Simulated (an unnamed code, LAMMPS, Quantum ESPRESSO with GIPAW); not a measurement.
# 29Si and 11B NMR of a model of amorphous boron-doped silica, part 2 of 3

LAMMPS, the unnamed code and Quantum ESPRESSO with GIPAW; PBE.

So far: Melt and quench; DFT relaxation.

### Step 3. Electric field gradients

Nuclei with spin above ½ feel the field gradient, which sets the width and offset of their lines. It is a ground-state property, so one SCF run gives it.

This step: DFT, PBE, plane waves, PAW, scalar-relativistic, field gradients; PAW set soft_1, on the relaxed atoms.

Contents of input.yaml:

```yaml
crystal:
  lattice:
    - [8.80400276, 0.05142632, 0.10393067]
    - [0.05142632, 8.13465231, 0.27627781]
    - [0.10393067, 0.27627781, 7.63958595]
  atoms:
    - { symbol: Si, position: [0.01781949, 0.0229954, 0.65355762] }
    - { symbol: Si, position: [0.92847437, 0.01463027, 0.2465187] }
[... 30 atom lines left out ...]
    - { symbol: O, position: [0.58837178, 0.82623825, 0.87266324] }
    - { symbol: O, position: [0.37687116, 0.62375804, 0.03109574] }
    - { symbol: O, position: [0.12762736, 0.51519348, 0.69817801] }
    - { symbol: O, position: [0.82629037, 0.6826316, 0.7366194] }
    - { symbol: O, position: [0.00817837, 0.8522296, 0.16792835] }
    - { symbol: O, position: [0.11795109, 0.85672458, 0.70407896] }
  symmetry: { detect: false }
kpoints:
  mp_grid: { grid: [2, 2, 2] }
scf:
  occupations: { method: fixed }
hamiltonian:
  xc: pbe
  pseudopotentials: { kind: paw, frozen_core: stored, paw: { folder: soft_1 } }
output:
  forces: true
  stress: true
  efg: { quadrupole_moments_barn: { B: 0.04059, O: -0.02558 } }
  write_density: true
  write_potential: true
  elf: true
  volumetric_format: npy
```

Command:

```
$ dft run input.yaml --threads 5 --pin off --max-ram 12800MiB --backend cpu --events-out ev --progress --plain --runs-dir out
```

The log of the run:

```text
[... set-up, SCF cycles and energies left out ...]
--- PAW observables at the nuclei: V_zz in 10²¹ V/m², potentials from the cell's mean, atoms counted from 1 ---
  atom   1  Si V_zz =    -0.972243   η = 0.7472   by run symmetry: not_imposed
            electrostatic potential = -1352.602960 V   contact ρ = none
  atom   2  Si V_zz =    +1.589355   η = 0.5431   by run symmetry: not_imposed
            electrostatic potential = -1352.963633 V   contact ρ = none
  atom   3  Si V_zz =    +1.461579   η = 0.1225   by run symmetry: not_imposed
            electrostatic potential = -1352.850823 V   contact ρ = none
  atom   4  Si V_zz =    +1.385239   η = 0.8714   by run symmetry: not_imposed
            electrostatic potential = -1352.913857 V   contact ρ = none
  atom   5  Si V_zz =    +0.842736   η = 0.6921   by run symmetry: not_imposed
            electrostatic potential = -1352.783447 V   contact ρ = none
  atom   6  Si V_zz =    -1.284268   η = 0.9928   by run symmetry: not_imposed
            electrostatic potential = -1352.691531 V   contact ρ = none
  atom   7  Si V_zz =    +3.524032   η = 0.2675   by run symmetry: not_imposed
            electrostatic potential = -1352.812672 V   contact ρ = none
  atom   8  Si V_zz =    +2.649226   η = 0.1654   by run symmetry: not_imposed
            electrostatic potential = -1352.841270 V   contact ρ = none
  atom   9  Si V_zz =    +2.646334   η = 0.7238   by run symmetry: not_imposed
            electrostatic potential = -1352.909155 V   contact ρ = none
  atom  10  Si V_zz =    -1.533727   η = 0.5950   by run symmetry: not_imposed
            electrostatic potential = -1352.802620 V   contact ρ = none
  atom  11  Si V_zz =    +0.876869   η = 0.6410   by run symmetry: not_imposed
            electrostatic potential = -1352.590287 V   contact ρ = none
  atom  12  B  V_zz =    +2.452189   η = 0.2193   by run symmetry: not_imposed   C_q = +2.4067 MHz
            electrostatic potential = -318.150157 V   contact ρ = none
  atom  13  B  V_zz =    +2.573019   η = 0.0847   by run symmetry: not_imposed   C_q = +2.5253 MHz
            electrostatic potential = -318.124038 V   contact ρ = none
  atom  14  O  V_zz =   +11.014061   η = 0.3146   by run symmetry: not_imposed   C_q = -6.8124 MHz
            electrostatic potential = -617.456186 V   contact ρ = none
  atom  15  O  V_zz =   +10.374646   η = 0.2178   by run symmetry: not_imposed   C_q = -6.4169 MHz
            electrostatic potential = -617.391355 V   contact ρ = none
  atom  16  O  V_zz =    +9.935336   η = 0.4567   by run symmetry: not_imposed   C_q = -6.1452 MHz
            electrostatic potential = -617.512882 V   contact ρ = none
  atom  17  O  V_zz =    +9.130407   η = 0.5861   by run symmetry: not_imposed   C_q = -5.6474 MHz
            electrostatic potential = -617.541332 V   contact ρ = none
  atom  18  O  V_zz =    +9.113372   η = 0.2992   by run symmetry: not_imposed   C_q = -5.6368 MHz
            electrostatic potential = -617.668996 V   contact ρ = none
  atom  19  O  V_zz =   +10.054000   η = 0.1513   by run symmetry: not_imposed   C_q = -6.2186 MHz
            electrostatic potential = -617.577052 V   contact ρ = none
  atom  20  O  V_zz =    +9.576724   η = 0.5567   by run symmetry: not_imposed   C_q = -5.9234 MHz
            electrostatic potential = -617.489701 V   contact ρ = none
  atom  21  O  V_zz =   +11.192875   η = 0.0817   by run symmetry: not_imposed   C_q = -6.9230 MHz
            electrostatic potential = -617.500297 V   contact ρ = none
  atom  22  O  V_zz =   +11.875632   η = 0.4756   by run symmetry: not_imposed   C_q = -7.3453 MHz
            electrostatic potential = -617.323178 V   contact ρ = none
  atom  23  O  V_zz =   +11.618684   η = 0.0392   by run symmetry: not_imposed   C_q = -7.1864 MHz
            electrostatic potential = -617.427766 V   contact ρ = none
  atom  24  O  V_zz =   +11.856546   η = 0.6026   by run symmetry: not_imposed   C_q = -7.3335 MHz
            electrostatic potential = -617.398397 V   contact ρ = none
  atom  25  O  V_zz =   +10.184533   η = 0.8186   by run symmetry: not_imposed   C_q = -6.2994 MHz
[...]
atom  26  O  V_zz =    +8.596099   η = 0.4868   by run symmetry: not_imposed   C_q = -5.3169 MHz
[...]
atom  27  O  V_zz =    +9.816328   η = 0.4040   by run symmetry: not_imposed   C_q = -6.0716 MHz
[...]
atom  28  O  V_zz =   +10.532227   η = 0.1176   by run symmetry: not_imposed   C_q = -6.5144 MHz
[...]
atom  29  O  V_zz =   +10.959125   η = 0.1193   by run symmetry: not_imposed   C_q = -6.7785 MHz
[...]
atom  30  O  V_zz =   +10.221048   η = 0.2791   by run symmetry: not_imposed   C_q = -6.3219 MHz
[...]
atom  31  O  V_zz =   +10.836268   η = 0.6641   by run symmetry: not_imposed   C_q = -6.7025 MHz
            electrostatic potential = -617.613986 V   contact ρ = none
  atom  32  O  V_zz =    +9.824796   η = 0.2660   by run symmetry: not_imposed   C_q = -6.0768 MHz
            electrostatic potential = -617.366422 V   contact ρ = none
  atom  33  O  V_zz =    +8.960734   η = 0.7268   by run symmetry: not_imposed   C_q = -5.5424 MHz
            electrostatic potential = -617.503851 V   contact ρ = none
  atom  34  O  V_zz =    +9.279610   η = 0.3721   by run symmetry: not_imposed   C_q = -5.7396 MHz
            electrostatic potential = -617.475005 V   contact ρ = none
  atom  35  O  V_zz =    +9.578747   η = 0.3658   by run symmetry: not_imposed   C_q = -5.9247 MHz
            electrostatic potential = -617.597395 V   contact ρ = none
  atom  36  O  V_zz =    +9.461777   η = 0.1839   by run symmetry: not_imposed   C_q = -5.8523 MHz
            electrostatic potential = -617.646111 V   contact ρ = none
  atom  37  O  V_zz =    +8.818284   η = 0.5031   by run symmetry: not_imposed   C_q = -5.4543 MHz
            electrostatic potential = -617.628836 V   contact ρ = none
  atom  38  O  V_zz =   +10.414856   η = 0.1464   by run symmetry: not_imposed   C_q = -6.4418 MHz
            electrostatic potential = -617.564500 V   contact ρ = none
--- Band table (eV; the first three rows and the last of 8) ---
[...]
```

The job ended after 15 s (5 threads of Intel Xeon at 2.30GHz, shared host; peak memory 2.1 GiB).

The largest coupling is 7.3 MHz, on O22 (bridging B-O-Si).

### Step 4. The SCF step for GIPAW

gipaw.x reads the ground state of pw.x, so the SCF is repeated there with files that carry the core reconstruction and a tight threshold. One k-point at (¼, ¼, ¼) stands for the zone, which converges faster than Γ at the same cost.

A patched development version of Quantum ESPRESSO. The PAW files were made with ld1.x from the pslibrary 1.0.0 recipes, with GIPAW reconstruction switched on.

Contents of scf.in:

```
&control
  calculation = 'scf'
  prefix = 'x'
  outdir = './tmp/'
  pseudo_dir = './'
/
&system
  ibrav = 0
  nat = 38
  ntyp = 3
  ecutwfc = 50
  ecutrho = 330
  nbnd = 100
  nosym = .true.
/
&electrons
  conv_thr = 1.0d-09
  mixing_beta = 0.7
  electron_maxstep = 100
/
ATOMIC_SPECIES
  Si 28.085 Si.pbe-n-kjpaw_psl.1.0.0-gipaw.UPF
  B 10.810 B.pbe-n-kjpaw_psl.1.0.0-gipaw.UPF
  O 15.999 O.pbe-n-kjpaw_psl.1.0.0-gipaw.UPF
CELL_PARAMETERS angstrom
  8.80400276 0.05142632 0.10393067
  0.05142632 8.13465231 0.27627781
  0.10393067 0.27627781 7.63958595
ATOMIC_POSITIONS crystal
  Si 0.01781949 0.02299540 0.65355762
  Si 0.92847437 0.01463027 0.24651870
  Si 0.77381116 0.49158525 0.78427910
  Si 0.48086306 0.66417213 0.85449522
  Si 0.27395404 0.46265801 0.09514036
  Si 0.21525119 0.33668151 0.73660626
  Si 0.77180794 0.45988499 0.40798703
  Si 0.19722071 0.69473256 0.62643340
  Si 0.73017643 0.85753321 0.72977181
  Si 0.04151193 0.67575393 0.27448545
  Si 0.46041902 0.32592705 0.42179117
  B 0.88330443 0.30559808 0.09933428
  B 0.64590235 0.02013405 0.40341553
  O 0.81991457 0.33616372 0.25993409
  O 0.87560133 0.62308805 0.36316601
  O 0.58584647 0.47577646 0.40451665
  O 0.80733998 0.38888831 0.60968358
  O 0.59116465 0.50273502 0.82955991
  O 0.26617347 0.33490920 0.94068148
  O 0.85265401 1.00164309 0.75942201
  O 0.36453025 0.32273607 0.60718607
  O 0.85961026 0.40269900 0.94959917
  O 0.10308515 0.18462037 0.71120049
  O 0.54279980 0.14765319 0.40510674
  O 0.74275456 1.00297608 0.26138905
  O 0.96901059 0.16340853 0.09676686
  O 0.17482414 0.70329014 0.41471820
  O 0.34189367 0.35922401 0.26413529
  O 0.99387390 0.04175109 0.44124112
  O 0.37501923 0.69571489 0.68211154
  O 0.65183758 0.90419665 0.54230466
  O 0.10485609 0.53537413 0.14743147
  O 0.58837178 0.82623825 0.87266324
  O 0.37687116 0.62375804 0.03109574
  O 0.12762736 0.51519348 0.69817801
  O 0.82629037 0.68263160 0.73661940
  O 0.00817837 0.85222960 0.16792835
  O 0.11795109 0.85672458 0.70407896
K_POINTS crystal
  1
  0.25 0.25 0.25 1
```

Command:

```
$ mpirun -np 5 pw.x -in scf.in > scf.out
```

The log of the run:

```text
bravais-lattice index     =            0
     lattice parameter (alat)  =      16.6386  a.u.
     unit-cell volume          =    3686.9589 (a.u.)^3
     number of atoms/cell      =           38
     number of atomic types    =            3
     number of electrons       =       200.00
     number of Kohn-Sham states=          100
     kinetic-energy cutoff     =      50.0000  Ry
     charge density cutoff     =     330.0000  Ry
     scf convergence threshold =      1.0E-09
     mixing beta               =       0.7000
     number of iterations used =            8  plain     mixing
     Exchange-correlation= SLA-PW-PBX-PBC
                           (   1   4   3   4   0   0   0)
[...]
Si                4.00    28.08500     Si( 1.00)
     B                 3.00    10.81000     B ( 1.00)
     O                 6.00    15.99900     O ( 1.00)

     No symmetry found
[...]
number of k points=     1
[...]
Dense  grid:   373261 G-vectors     FFT dimensions: ( 100,  90,  90)

     Smooth grid:   176171 G-vectors     FFT dimensions: (  75,  72,  72)

     Check: negative core charge=   -0.000003

     Initial potential from superposition of free atoms

     starting charge     199.9932, renormalised to     200.0000
     Starting wfcs are  152 randomized atomic wfcs

     Self-consistent Calculation

     iteration #  1     ecut=    50.00 Ry     beta= 0.70
     Davidson diagonalization with overlap
     ethr =  1.00E-02,  avg # of iterations =  2.0

     negative rho (up, down):  2.624E-05 0.000E+00

     total energy              =   -1574.08310763 Ry
     estimated scf accuracy    <      11.83105569 Ry

     iteration #  2     ecut=    50.00 Ry     beta= 0.70
     Davidson diagonalization with overlap
     ethr =  5.92E-03,  avg # of iterations =  8.0

     negative rho (up, down):  2.039E-04 0.000E+00

     total energy              =   -1581.42641737 Ry
     estimated scf accuracy    <       4.20005169 Ry

     iteration #  3     ecut=    50.00 Ry     beta= 0.70
     Davidson diagonalization with overlap
     ethr =  2.10E-03,  avg # of iterations =  2.0

     negative rho (up, down):  2.026E-04 0.000E+00

     total energy              =   -1581.23795124 Ry
     estimated scf accuracy    <       1.29369876 Ry

     iteration #  4     ecut=    50.00 Ry     beta= 0.70
     Davidson diagonalization with overlap
     ethr =  6.47E-04,  avg # of iterations =  7.0

     negative rho (up, down):  2.225E-04 0.000E+00

     total energy              =   -1582.21471582 Ry
     estimated scf accuracy    <       0.24692818 Ry

     iteration #  5     ecut=    50.00 Ry     beta= 0.70
     Davidson diagonalization with overlap
     ethr =  1.23E-04,  avg # of iterations =  3.0

     negative rho (up, down):  2.061E-04 0.000E+00

     total energy              =   -1582.29941155 Ry
     estimated scf accuracy    <       0.01825585 Ry

     iteration #  6     ecut=    50.00 Ry     beta= 0.70
     Davidson diagonalization with overlap
     ethr =  9.13E-06,  avg # of iterations = 10.0

     negative rho (up, down):  1.609E-04 0.000E+00

     total energy              =   -1582.32467976 Ry
     estimated scf accuracy    <       0.17554485 Ry

[...]
total energy              =   -1582.34892764 Ry
[...]
iteration # 23     ecut=    50.00 Ry     beta= 0.70
     Davidson diagonalization with overlap
     ethr =  1.99E-11,  avg # of iterations = 19.0

     negative rho (up, down):  1.574E-04 0.000E+00

     total energy              =   -1582.34892788 Ry
     estimated scf accuracy    <       0.00000042 Ry

     iteration # 24     ecut=    50.00 Ry     beta= 0.70
     Davidson diagonalization with overlap
     ethr =  1.99E-11,  avg # of iterations = 14.0

     negative rho (up, down):  1.574E-04 0.000E+00

     total energy              =   -1582.34892800 Ry
     estimated scf accuracy    <       0.00000004 Ry

     iteration # 25     ecut=    50.00 Ry     beta= 0.70
     Davidson diagonalization with overlap
     ethr =  1.99E-11,  avg # of iterations =  4.0

     negative rho (up, down):  1.574E-04 0.000E+00

     End of self-consistent calculation
     [one-electron energies left out]

!    total energy              =   -1582.34892801 Ry
     total all-electron energy =    -10246.804315 Ry
     estimated scf accuracy    <          6.6E-10 Ry

     The total energy is the sum of the following terms:
     one-electron contribution =    -685.07068704 Ry
     hartree contribution      =     444.88203971 Ry
     xc contribution           =    -264.57994157 Ry
     ewald contribution        =    -436.61661832 Ry
     one-center paw contrib.   =    -640.96372078 Ry

     convergence has been achieved in  25 iterations
[...]
JOB DONE.
```

Hardware: 5 MPI ranks.

[end of part 2 of 3]

[Banner, clock, file and message-heading lines were taken out of the pw.x and gipaw.x logs.]

[Logs are printed without paths, hosts, clocks, repeated set-up lines and the standing remarks that a program may print on its own settings, such as how far it seeks lower states.]

[Hosts, paths, dates, database ids (printed as entryN), source tags and the programs' standing remarks are cut or masked in the printed files.]

[Where a shifted k mesh is named, it is that of the shielding runs; field gradients and relaxations by the unnamed code can have run on the unshifted mesh.]

[This study's Quantum ESPRESSO runs used a patched development version (8.0dev).]
